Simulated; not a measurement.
## How fast states decay through CsNaCu2S2

Aim: relax a made-up compound, CsNaCu2S2, and see how good a tunnel barrier it would be. It is built by putting Na for part of the Cu in the CsCu3S2 structure of space group P-3m1, with the volume rescaled by atomic radii. The parent structure comes from the Materials Project.

Program: an electronic-structure code. Level of theory: r2SCAN DFT, plane waves, PAW files, in the first sound run; inputs show where later runs differ. Results are calculated unless marked as measured.

The structure was built from a prototype and need not be the compound's stable phase.

## 1. Starting point

The structure is monoclinic, space group C2/m (No. 12). Conventional cell: a = 9.499 Å, b = 5.484 Å, c = 6.689 Å, α = 90.00°, β = 90.00°, γ = 90.00°. Cs has 6 S at 3.65 Å nearest. Cu has 2 S at 2.21 Å nearest. Nearest to Na lie 2 S at 2.21 Å. Nearest to S lie 2 Cu at 2.21 Å and 1 Na at 2.21 Å and 3 Cs at 3.65 Å. It derives from CsCu3S2. Na for part of the Cu in the CsCu3S2 structure of space group P-3m1. Farther neighbours and most contacts between anions are not listed.

## 2. Cell and atoms at rest

The substituted atoms don't fit the parent's cell, so cell and atoms relax together. A small smearing keeps the run stable in case the gap closes on the way.

input.yaml

```yaml
crystal:
  lattice:
    - [5.4840823468, 0.0, 0.0]
    - [-2.7420411734, 4.7493546288, 0.0]
    - [0.0, 0.0, 6.6887552466]
  atoms:
    - { symbol: Cs, position: [0.0, 0.0, 0.5] }
    - { symbol: Cu, position: [0.5, 0.0, 0.0] }
    - { symbol: Na, position: [0.5, 0.5, 0.0] }
    - { symbol: Cu, position: [0.0, 0.5, 0.0] }
    - { symbol: S, position: [0.6666666667, 0.3333333333, 0.7700453] }
    - { symbol: S, position: [0.3333333333, 0.6666666667, 0.2299547] }
kpoints:
  mp_grid: { grid: [6, 6, 4] }
scf:
  occupations: { method: gaussian, width: 0.03 }
hamiltonian:
  xc: r2scan
output:
  forces: true
  stress: true
relax:
  f_tol: 0.02
  max_steps: 60
  cell: {}
```

On the command line:

```
dft run input.yaml --threads 2 --pin off --max-ram 4096MiB --backend cpu --events-out ev --progress --plain --runs-dir out
```

Numbers of over 12 decimals in the logs are rounded to 6 here.

Log:

```text
Engine: dft, x86_64-unknown-linux-gnu
Pseudopotentials: kind: paw
Pseudopotential: Cs, paw, valence charge 9, recommended cutoff 500 eV (meta_gga), Cs.paw
Pseudopotential: Cu, paw, valence charge 19, recommended cutoff 500 eV (meta_gga), Cu.paw
Pseudopotential: Na, paw, valence charge 9, recommended cutoff 500 eV (meta_gga), Na.paw
Pseudopotential: S, paw, valence charge 6, recommended cutoff 500 eV (meta_gga), S.paw
Functional definition: r2SCAN
  parameter k0 = 0.174
  parameter k1 = 0.065
  parameter a1 = 4.9479
  exchange = r2scan_x(k0 = k0, k1 = k1, a1 = a1)
  correlation = r2scan_c
Crystal: 6 atoms, lattice volume = 174.214 Å³
Basis set: ecut = 500 eV, 4345 PW (Γ), exchange–correlation on 160×160×200 points (64 copies of the dense FFT grid, shifted against one another)
Bands: 41, of which v1, the nominal top of the filled ones, is band 34 counted from 1 (33 counted from 0)
Symmetry: 4 space group operations
Space group: C2/m (ITA 12), of the structure as read, at distance tolerance 5.6e-5 Å
k-points: 47 of 144
Non-local potential: Cs, projectors of the file, l = 0: 3, l = 1: 2, l = 2: 2, l = 3: 2
Non-local potential: Cu, projectors of the file, l = 0: 3, l = 1: 2, l = 2: 3, l = 3: 1
Non-local potential: Na, projectors of the file, l = 0: 3, l = 1: 2, l = 2: 1
Non-local potential: S, projectors of the file, l = 0: 2, l = 1: 2, l = 2: 2
PAW form: soft (Blöchl's): semilocal exchange-correlation on the pseudo side does not see the compensation charge
PAW frozen core: Cs, regenerated for the run's functional (the file was generated under x = pbe(κ = 0.804, μ = 0.219515), c = pbe(β = 0.066725))
PAW frozen core: Cu, regenerated for the run's functional (the file was generated under x = pbe(κ = 0.804, μ = 0.219515), c = pbe(β = 0.066725))
PAW frozen core: Na, regenerated for the run's functional (the file was generated under x = pbe(κ = 0.804, μ = 0.219515), c = pbe(β = 0.066725))
PAW frozen core: S, regenerated for the run's functional (the file was generated under x = pbe(κ = 0.804, μ = 0.219515), c = pbe(β = 0.066725))
PAW one-centre angular grid: Cs, 302 points (default); XC on 160 Gauss nodes
PAW one-centre angular grid: Cu, 590 points (default); XC on 160 Gauss nodes
PAW one-centre angular grid: Na, 302 points (default); XC on 339 of its mesh's 2595 points in the sphere
PAW one-centre angular grid: S, 302 points (default); XC on 160 Gauss nodes
Initial density: superposition of atomic densities (neutral atoms: chi_scale 0, normalization atom), corrected by the library's trained network
Initial wavefunctions: pseudopotential atomic-orbital guess
Functional: x = r2scan, c = r2scan; τ floored in thin density (d = 2e-4 eV/Å³)
SCF iter   1: F=—  HF=-22251.924499 eV  |F-HF|=—  |Δ(HF+E_count)|=         —  Δρ=1.80e-2  dr2=3.48e-1  dr2_τ=2.43e-2  ethr=1.77e-3  ⟨swp⟩=8.0  Hψ=8458  notcnv=0  defer=3
preconditioner: auto → Resta (q_TF=auto, 2.332 Å⁻¹)  ε∞=5.3  [insulator: Δε(μ)=2.128 eV  Ē_g=8.753 eV  σ=0.030 eV  W_gap=1.00  n_scr=40 (ndim 8)  ℏωp=18.2 eV  f_vac=0.206  D(μ)=0.00/eV (n_scr^D=0)  ε∞_Penn≈5.3]
SCF iter   2: F=—  HF=-22251.963256 eV  |F-HF|=—  |Δ(HF+E_count)|=   3.88e-2  Δρ=1.35e-2  dr2=1.86e-1  dr2_τ=3.05e-3  ethr=5.11e-4  ⟨swp⟩=2.6  Hψ=4036  notcnv=0  defer=101
SCF iter   3: F=—  HF=-22251.907593 eV  |F-HF|=—  |Δ(HF+E_count)|=   5.57e-2  Δρ=3.82e-3  dr2=1.75e-2  dr2_τ=3.27e-4  ethr=2.74e-4  ⟨swp⟩=2.0  Hψ=2807  notcnv=0  defer=54
automatic band count: iteration 3 solves 40 bands in place of 41: the levels show a gap, and the empty bands left out lie too high to hold charge; the band table lists the bands solved (type scf.n_extra_bands for more)
SCF iter   4: F=—  HF=-22251.904482 eV  |F-HF|=—  |Δ(HF+E_count)|=   3.11e-3  Δρ=5.65e-4  dr2=7.27e-4  dr2_τ=2.87e-5  ethr=2.57e-5  ⟨swp⟩=2.4  Hψ=3186  notcnv=0  defer=72
SCF iter   5: F=—  HF=-22251.904653 eV  |F-HF|=—  |Δ(HF+E_count)|=   1.71e-4  Δρ=3.16e-4  dr2=1.98e-4  dr2_τ=3.91e-6  ethr=1.07e-6  ⟨swp⟩=2.0  Hψ=2590  notcnv=0  defer=25
automatic band count: iteration 5 solves 39 bands in place of 40: the levels show a gap, and the empty bands left out lie too high to hold charge; the band table lists the bands solved (type scf.n_extra_bands for more)
SCF iter   6: F=—  HF=-22251.904679 eV  |F-HF|=—  |Δ(HF+E_count)|=   2.53e-5  Δρ=6.97e-5  dr2=1.13e-5  dr2_τ=1.29e-7  ethr=2.91e-7  ⟨swp⟩=2.0  Hψ=2566  notcnv=0  defer=25
SCF iter   7: F=—  HF=-22251.904653 eV  |F-HF|=—  |Δ(HF+E_count)|=   2.60e-5  Δρ=2.95e-5  dr2=2.22e-6  dr2_τ=5.75e-8  ethr=1.66e-8  ⟨swp⟩=2.0  Hψ=2825  notcnv=0  defer=25
SCF iter   8: F=—  HF=-22251.904653 eV  |F-HF|=—  |Δ(HF+E_count)|=   3.96e-7  Δρ=1.37e-5  dr2=2.91e-7  dr2_τ=8.09e-9  ethr=3.26e-9  ⟨swp⟩=2.0  Hψ=2865  notcnv=0  defer=25
SCF iter   9: F=-22251.904653 eV  HF=-22251.904653 eV  |F-HF|=5.26e-9  |Δ(HF+E_count)|=   3.02e-8  Δρ=4.04e-6  dr2=2.62e-8  dr2_τ=3.68e-10  ethr=1.47e-10  ⟨swp⟩=4.1  Hψ=6426  notcnv=0
SCF 1 converged in 9 iterations: F = -22251.904653 eV  dr2 = 2.62e-8
  greatest PAW one-centre occupation: 1.000 electrons in one spin orbital (limit 2), on the Na atom at site 2 (counted from 0), in its partial waves of l = 0
relax step   1: F+E_penalty+E_count = -22251.90465309 eV  Δ(F+E_penalty+E_count) = +0.000e0 eV  max|allowed force component| = 2.396e0 eV/Å  Δτ_max = 0.0000 Å  P = +3.142 GPa  Ω = 174.214 Å³  (9 SCF iters, dr2 threshold 1.00e-7 eV, accepted)
Crystal: 6 atoms, lattice volume = 178.651 Å³
Basis set: ecut = 500 eV, 4555 PW (Γ), exchange–correlation on 160×160×200 points (64 copies of the dense FFT grid, shifted against one another)
Initial density: handed on by an earlier stage of this run
Initial wavefunctions: those handed on with the density
iter 1 solved again at ethr=3.83e-5 eV; its pass at ethr=3.10e-3 eV (dr2=2.60e-2 eV) is discarded
SCF iter   1: F=—  HF=-22252.634927 eV  |F-HF|=—  |Δ(HF+E_count)|=         —  Δρ=3.96e-3  dr2=2.63e-2  dr2_τ=1.53e-1  ethr=3.83e-5  ⟨swp⟩=2.2  Hψ=10660  notcnv=0
automatic band count: iteration 1 solves 39 bands in place of 41: the levels show a gap, and the empty bands left out lie too high to hold charge; the band table lists the bands solved (type scf.n_extra_bands for more)
preconditioner: auto → Resta (q_TF=auto, 2.323 Å⁻¹)  ε∞=6.0  [insulator: Δε(μ)=1.833 eV  Ē_g=8.038 eV  σ=0.030 eV  W_gap=1.00  n_scr=38 (ndim 8)  ℏωp=18.0 eV  f_vac=0.218  D(μ)=0.00/eV (n_scr^D=0)  ε∞_Penn≈6.0]
SCF iter   2: F=—  HF=-22252.820337 eV  |F-HF|=—  |Δ(HF+E_count)|=   1.85e-1  Δρ=3.66e-3  dr2=1.50e-2  dr2_τ=1.53e-4  ethr=3.83e-5  ⟨swp⟩=3.4  Hψ=3915  notcnv=0
[...]
relax step   3: F+E_penalty+E_count = -22253.17579503 eV  Δ(F+E_penalty+E_count) = -3.573e-1 eV  max|allowed force component| = 5.191e-1 eV/Å  Δτ_max = 0.1022 Å  P = +1.018 GPa  Ω = 182.810 Å³  energy of the carried Pulay correction = -1.390e-3 eV  (8 SCF iters, dr2 threshold 6.00e-7 eV, accepted)
[... from here on, the SCF cycles and remarks between the steps are left out ...]
relax step   4: F+E_penalty+E_count = -22253.24852531 eV  Δ(F+E_penalty+E_count) = -7.273e-2 eV  max|allowed force component| = 1.101e-1 eV/Å  Δτ_max = 0.0669 Å  P = +0.251 GPa  Ω = 182.800 Å³  energy of the carried Pulay correction = -1.389e-3 eV  (7 SCF iters, dr2 threshold 6.00e-7 eV, accepted)
relax step   5: F+E_penalty+E_count = -22253.26403499 eV  Δ(F+E_penalty+E_count) = -1.551e-2 eV  max|allowed force component| = 3.426e-2 eV/Å  Δτ_max = 0.0204 Å  P = +0.016 GPa  Ω = 182.972 Å³  energy of the carried Pulay correction = -1.416e-3 eV  (7 SCF iters, dr2 threshold 6.00e-7 eV, accepted)
relax step   6: F+E_penalty+E_count = -22253.27311874 eV  Δ(F+E_penalty+E_count) = -9.084e-3 eV  max|allowed force component| = 5.639e-2 eV/Å  Δτ_max = 0.0184 Å  P = -0.039 GPa  Ω = 183.741 Å³  energy of the carried Pulay correction = -1.537e-3 eV  (7 SCF iters, dr2 threshold 2.77e-7 eV, accepted)
relax step   7: F+E_penalty+E_count = -22253.27582324 eV  Δ(F+E_penalty+E_count) = -2.704e-3 eV  max|allowed force component| = 3.109e-3 eV/Å  Δτ_max = 0.0190 Å  P = +0.021 GPa  Ω = 184.714 Å³  energy of the carried Pulay correction = -1.689e-3 eV  (7 SCF iters, dr2 threshold 1.99e-7 eV, accepted)
relax step   8: F+E_penalty+E_count = -22253.27606303 eV  Δ(F+E_penalty+E_count) = -2.398e-4 eV  max|allowed force component| = 1.209e-2 eV/Å  Δτ_max = 0.0084 Å  P = +0.016 GPa  Ω = 185.402 Å³  energy of the carried Pulay correction = -1.796e-3 eV  (8 SCF iters, dr2 threshold 1.35e-8 eV, accepted)
relax step   9: F+E_penalty+E_count = -22253.27609759 eV  Δ(F+E_penalty+E_count) = -3.456e-5 eV  max|allowed force component| = 6.959e-3 eV/Å  Δτ_max = 0.0009 Å  P = +0.005 GPa  Ω = 185.513 Å³  energy of the carried Pulay correction = -1.813e-3 eV  (8 SCF iters, accepted)
relax step  10: F+E_penalty+E_count = -22253.27615396 eV  Δ(F+E_penalty+E_count) = -5.637e-5 eV  max|allowed force component| = 1.102e-3 eV/Å  Δτ_max = 0.0006 Å  P = -0.003 GPa  Ω = 185.576 Å³  energy of the carried Pulay correction = -1.823e-3 eV  (9 SCF iters, accepted)
Basis set: ecut = 500 eV, 4715 PW (Γ), exchange–correlation on 180×180×216 points (64 copies of the dense FFT grid, shifted against one another)
Initial wavefunctions: pseudopotential atomic-orbital guess (no wavefunctions were taken with the density)
iter 1 solved again at ethr=3.79e-7 eV; its pass at ethr=3.10e-3 eV (dr2=2.58e-4 eV) is discarded
SCF iter   1: F=—  HF=-22253.270183 eV  |F-HF|=—  |Δ(HF+E_count)|=         —  Δρ=3.65e-4  dr2=1.89e-5  dr2_τ=3.40e-5  ethr=3.79e-7  ⟨swp⟩=3.3  Hψ=13457  notcnv=0
preconditioner: auto → Resta (q_TF=auto, 2.308 Å⁻¹)  ε∞=5.2  [insulator: Δε(μ)=1.933 eV  Ē_g=8.617 eV  σ=0.030 eV  W_gap=1.00  n_scr=36 (ndim 8)  ℏωp=17.7 eV  f_vac=0.233  D(μ)=0.00/eV (n_scr^D=0)  ε∞_Penn≈5.2]
SCF iter   2: F=—  HF=-22253.279030 eV  |F-HF|=—  |Δ(HF+E_count)|=   8.85e-3  Δρ=2.03e-4  dr2=1.23e-5  dr2_τ=3.80e-5  ethr=2.78e-8  ⟨swp⟩=3.2  Hψ=4612  notcnv=0
SCF iter   3: F=—  HF=-22253.279145 eV  |F-HF|=—  |Δ(HF+E_count)|=   1.15e-4  Δρ=1.06e-4  dr2=1.01e-5  dr2_τ=2.41e-6  ethr=1.81e-8  ⟨swp⟩=2.0  Hψ=3525  notcnv=0
SCF iter   4: F=—  HF=-22253.279146 eV  |F-HF|=—  |Δ(HF+E_count)|=   1.34e-6  Δρ=3.23e-5  dr2=9.60e-7  dr2_τ=2.73e-7  ethr=1.48e-8  ⟨swp⟩=2.0  Hψ=3167  notcnv=0
SCF iter   5: F=—  HF=-22253.279182 eV  |F-HF|=—  |Δ(HF+E_count)|=   3.59e-5  Δρ=6.58e-6  dr2=3.86e-8  dr2_τ=2.36e-8  ethr=1.41e-9  ⟨swp⟩=2.0  Hψ=2673  notcnv=0
SCF iter   6: F=—  HF=-22253.279182 eV  |F-HF|=—  |Δ(HF+E_count)|=   6.90e-8  Δρ=2.90e-6  dr2=1.68e-8  dr2_τ=2.94e-9  ethr=5.68e-11  ⟨swp⟩=2.0  Hψ=3008  notcnv=0
SCF iter   7: F=—  HF=-22253.279182 eV  |F-HF|=—  |Δ(HF+E_count)|=   9.17e-9  Δρ=8.49e-7  dr2=3.26e-9  dr2_τ=9.35e-11  ethr=2.47e-11  ⟨swp⟩=2.0  Hψ=2629  notcnv=0
SCF iter   8: F=—  HF=-22253.279182 eV  |F-HF|=—  |Δ(HF+E_count)|=   1.54e-9  Δρ=4.25e-7  dr2=9.04e-10  dr2_τ=8.08e-12  ethr=4.79e-12  ⟨swp⟩=2.0  Hψ=2652  notcnv=0
SCF iter   9: F=-22253.279182 eV  HF=-22253.279182 eV  |F-HF|=3.64e-12  |Δ(HF+E_count)|=  6.73e-10  Δρ=1.34e-7  dr2=5.86e-11  dr2_τ=6.52e-13  ethr=1.00e-12  ⟨swp⟩=3.0  Hψ=8029  notcnv=0
SCF 11 converged in 9 iterations: F = -22253.279182 eV  dr2 = 5.86e-11
relax step  11: F+E_penalty+E_count = -22253.27918213 eV  Δ(F+E_penalty+E_count) = -3.028e-3 eV  max|allowed force component| = 1.257e-3 eV/Å  Δτ_max = 0.0000 Å  P = -0.001 GPa  Ω = 185.576 Å³  stress off target by 6.80e-3 GPa  SCF on the basis re-selected at this cell (its energy is not comparable with the rows above)  (9 SCF iters)
basis re-selected at this cell: Δ(F+E_penalty+E_count) = -3.028e-3 eV, ΔP = +0.002 GPa vs the last step (what re-selecting the basis moved, of the pressure what is left beyond the Pulay correction that the steps carried, after the strain that the cell walked since its last selection, with what the two solves' SCF thresholds leave and, on support functions, any second-order correction that the steps lacked; it is no measure of the basis error at this ecutwfc). The dense FFT grid was sized anew with the basis: this SCF ran on 45×45×54 points, the steps before it on 40×40×50, so part of this shift can come from that change (see relax.cell in the input reference). [rest of the remark cut]
SCF converged after 9 iterations
Free energy (F): -22253.279182 eV
Harris-Foulkes:  -22253.279182 eV  (|F-HF|=3.64e-12)
Internal energy: -22253.279182 eV  (E = F + TS)
E sigma→0 (E₀):  -22253.279182 eV
Fermi energy:    4.742136 eV
--- Per-component energies (eV) ---
  E_band       = -1536.543170
  E_kinetic    = 1076.995752
  E_local      = -17340.031772  (includes V_loc(G=0)·N_el)
  E_nonlocal   = 999.263841
  E_hartree    = 7697.245323
  E_xc         = -548.887745
  E_vxc        = -630.374206  (∫ρ·V_xc dr)
  E_paw        = -9942.337544  (= ΣΔE_a)
  E_vpaw       = -1076.220813  (= ΣTr[D̂ρ^β])
  E_aug_tail   = 0.000299  (compensation charges beyond the density's cutoff)
  E_vtau       = 39.332107  (kinetic-family band-sum trace: ∫τ·v_τ [+ j·A + Jᵃ·Aᵃ] dr)
  E_ewald      = -4194.729199
  E_core_change = -0.798138  (= ΣΔE_core)
  E_smearing   = -0.000000  (= −TS)
  E_closure    = 0.000000  (closes the sum)
  Σ components = -22253.279182   (vs F -22253.279182, Δ=0.00e0)
--- Forces (eV/Å), atoms counted from 1 ---
  atom   1  Cs    -0.00000000     0.00000000     0.00000000
  atom   2  Cu     0.00000000    -0.00000000     0.00000000
  atom   3  Na     0.00000000     0.00000000     0.00000000
  atom   4  Cu     0.00000000     0.00000000    -0.00000000
  atom   5  S     -0.00022553     0.00013021    -0.00125733
  atom   6  S      0.00022553    -0.00013021     0.00125733
  max |Σ_I F_I| component: 0.00e0 eV/Å
--- Stress (GPa, compression-positive) ---
        0.000040      -0.003950      -0.000265
       -0.003950      -0.004521       0.000153
       -0.000265       0.000153       0.002975
  P = ⅓ Tr σ = -0.0005 GPa (-0.005 kbar)
--- Relaxed structure (10 steps of the walk, 10 accepted, 1 SCFs on fresh bases) ---
  F+E_penalty+E_count = -22253.27918213 eV   max|allowed force component| = 1.257e-3 eV/Å   (the final SCF, on the basis selected at the relaxed cell)
  cell:  # Å, volume = 185.5756 Å³
    - [5.706379, -0.219496, -0.367843]
    - [-3.043279, 4.832121, 0.367843]
    - [-0.448646, 0.259026, 6.934925]
  atoms:
    - { symbol: Cs, position: [6.938893903907228e-18, 3.469446951953614e-18, 0.5] }
    - { symbol: Cu, position: [0.500000, 3.2526065174565133e-18, 0.0] }
    - { symbol: Na, position: [0.500000, 0.500000, 0] }
    - { symbol: Cu, position: [4.87890977618477e-17, 0.5, 3.469446951953614e-18] }
    - { symbol: S, position: [0.695441, 0.304559, 0.761844] }
    - { symbol: S, position: [0.304559, 0.695441, 0.238156] }
```

It took 71 s on 2 threads of AMD EPYC 9R45, shared host; peak memory 1.2 GiB; 2.3 min of CPU time.

The steps of the relaxation:

```csv
step,energy less that of the first step (eV),largest force component (eV/Å),pressure (GPa),volume (Å³)
1,0.0000,2.3956,3.14,174.21
2,-0.9139,1.1390,1.30,178.65
3,-1.2711,0.5191,1.02,182.81
4,-1.3439,0.1101,0.25,182.80
5,-1.3594,0.0343,0.02,182.97
6,-1.3685,0.0564,-0.04,183.74
7,-1.3712,0.0031,0.02,184.71
8,-1.3714,0.0121,0.02,185.40
9,-1.3714,0.0070,0.00,185.51
10,-1.3715,0.0011,0.00,185.58
11*,-1.3745,0.0013,0.00,185.58
```

Relaxation steps marked * repeat the geometry before them on a plane-wave basis chosen anew for their cell, so energy and pressure can jump there.

Forces are held to the 4 operations that the run works with; a distortion that breaks them can't arise in this run.

```csv
cell as run,before,after,change
a (Å),5.484,5.722,+4.3 %
b (Å),5.484,5.722,+4.3 %
c (Å),6.689,6.954,+4.0 %
α (°),90.00,82.54,-8.3 %
β (°),90.00,97.46,+8.3 %
γ (°),120.00,124.53,+3.8 %
volume (Å³/atom),29.04,30.93,+6.5 %
```

The atoms that moved most (Å, as changes of fractional coordinates times the final cell):

```csv
atom,dx,dy,dz,length
S6,-0.255,0.147,0.078,0.305
S5,0.255,-0.147,-0.078,0.305
```

Final coordinates:

```cif
data_structure
_symmetry_space_group_name_H-M 'P 1'
_symmetry_Int_Tables_number 1
_cell_length_a 5.7224
_cell_length_b 5.7224
_cell_length_c 6.9542
_cell_angle_alpha 82.538
_cell_angle_beta 97.462
_cell_angle_gamma 124.530
_cell_volume 185.58
loop_
_atom_site_label
_atom_site_type_symbol
_atom_site_fract_x
_atom_site_fract_y
_atom_site_fract_z
_atom_site_occupancy
Cs1 Cs 0.00000 0.00000 0.50000 1
Cu2 Cu 0.50000 0.00000 0.00000 1
Na3 Na 0.50000 0.50000 0.00000 1
Cu4 Cu 0.00000 0.50000 0.00000 1
S5 S 0.69544 0.30456 0.76184 1
S6 S 0.30456 0.69544 0.23816 1
```

Numbers from this step:

| Quantity | Value |
| --- | --- |
| free energy | -22253.2792 eV |
| Fermi energy | 4.742 eV |
| pressure | -5.02e-4 GPa |

The largest force component on a free atom ends at 0.0013 eV/Å.

(Part 1 of 3 ends here.)

[Logs are printed without paths, hosts, clocks, repeated set-up lines and the standing remarks that a program may print on its own settings, such as how far it seeks lower states.]

[Hosts, paths, dates, database ids (printed as entryN), source tags and the programs' standing remarks are cut or masked in the printed files.]
